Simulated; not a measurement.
# Calculated records

### 1T-PtSeTe monolayer in a perpendicular field

The cell holds 3 atoms: 1 Te, 1 Pt and 1 Se. Cell: a = 3.846 Å, b = 3.846 Å, c = 20.733 Å, α = 90.0°, β = 90.0°, γ = 120.0°. Vacuum lies along c.

```xyz
3
Lattice="3.8463 0.0000 0.0000 -1.9231 3.3310 0.0000 0.0000 0.0000 20.7331" Properties=species:S:1:pos:R:3
Te    1.9231    1.1103    9.0000
Pt    0.0000    0.0000   10.4290
Se    0.0000    2.2206   11.7331
```

```yaml
method: plane-wave DFT, PBE-D3(BJ), built-in PAW (and 3 further levels or steps)
program: unnamed code
settings_of_one_run: cutoff 420 eV, 12×12×1 k-mesh, smearing width 0.02585 eV, 1 layers, stack 1T-PtSeTe monolayer
cost: 10 runs, 12 min in all on 2 threads of Arm Neoverse N1, shared host (the runs of this entry)
notes: The program’s warnings: xc potential rough in thin density. Semilocal functionals give gaps that are too small, and excitons are not included. The field series itself is without spin-orbit coupling.
gap_without_field: 0.958 eV
ionisation_energy_upper_face: 5.55 eV
electron_affinity_upper_face: 4.60 eV
step_between_the_vacuum_levels: 0.795 eV
equivalent_conductor_thickness_atoms_held: 5.26 Å
largest_split_over_2k_that_stays_linear_in_k_at_0_v_a: 0.876 eV Å
largest_split_over_2k_that_stays_linear_in_k_at_0p3_v_a: 0.972 eV Å
```

The induced dipole equals that of a perfect conductor 5.26 Å thick, while the outer atoms lie 2.73 Å apart; an out-of-plane ε follows only once a thickness t is chosen, by 1 − 1/ε = 5.26 Å / t. The two faces differ: the vacuum level above lies 0.80 eV higher than the one below.

## Sc2CCl2 MXene monolayer in a perpendicular field

The cell holds 5 atoms: 2 Cl, 2 Sc and 1 C. Its edges and angles: a = 3.269 Å, b = 3.269 Å, c = 23.741 Å, α = 90.0°, β = 90.0°, γ = 120.0°. Vacuum lies along c.

```xyz
5
Lattice="3.2695 0.0000 0.0000 -1.6347 2.8314 0.0000 0.0000 0.0000 23.7405" Properties=species:S:1:pos:R:3
Cl    0.0000    1.8876    9.0000
Sc    1.6347    0.9438   10.6745
C     0.0000    0.0000   11.8703
Sc    0.0000    1.8876   13.0661
Cl    1.6347    0.9438   14.7405
```

```yaml
method: plane-wave DFT, RPBE-D3(BJ), built-in PAW (and 1 further level or step)
program: unnamed code
settings_of_one_run: cutoff 420 eV, 18×18×1 k-mesh, smearing width 0.02585 eV, 1 layers, stack Sc2CCl2 MXene monolayer
cost: 9 runs, 8.3 min in all on 2 threads of Arm Neoverse N1, shared host (the runs of this entry)
notes: The program’s warnings: xc potential rough in thin density. Semilocal functionals give gaps that are too small, and excitons are not included. RPBE with D3(BJ) overbinds, and the relaxed cell is some per cent too small. The MXene’s terminations sit over the metal atoms of its far layer; the site over carbon or nitrogen, which some compounds prefer, was not run.
gap_without_field: 0.752 eV
ionisation_energy_upper_face: 5.82 eV
electron_affinity_upper_face: 5.07 eV
equivalent_conductor_thickness_atoms_held: 6.89 Å
```

The induced dipole equals that of a perfect conductor 6.89 Å thick, while the outer atoms lie 5.74 Å apart; an out-of-plane ε follows only once a thickness t is chosen, by 1 − 1/ε = 6.89 Å / t. The gap stays within 0.01 eV of 0.75 eV over the fields run, up to 0.3 V/Å in size.

[Logs are printed without paths, hosts, clocks, repeated set-up lines and the standing remarks that a program may print on its own settings, such as how far it seeks lower states.]

[Hosts, paths, dates, database ids (printed as entryN), source tags and the programs' standing remarks are cut or masked in the printed files.]

[Maps of the electrostatic potential energy from the program leave out the sawtooth potential of an applied field or a dipole correction, so their vacuum need not be flat; planar profiles and work functions include it.]
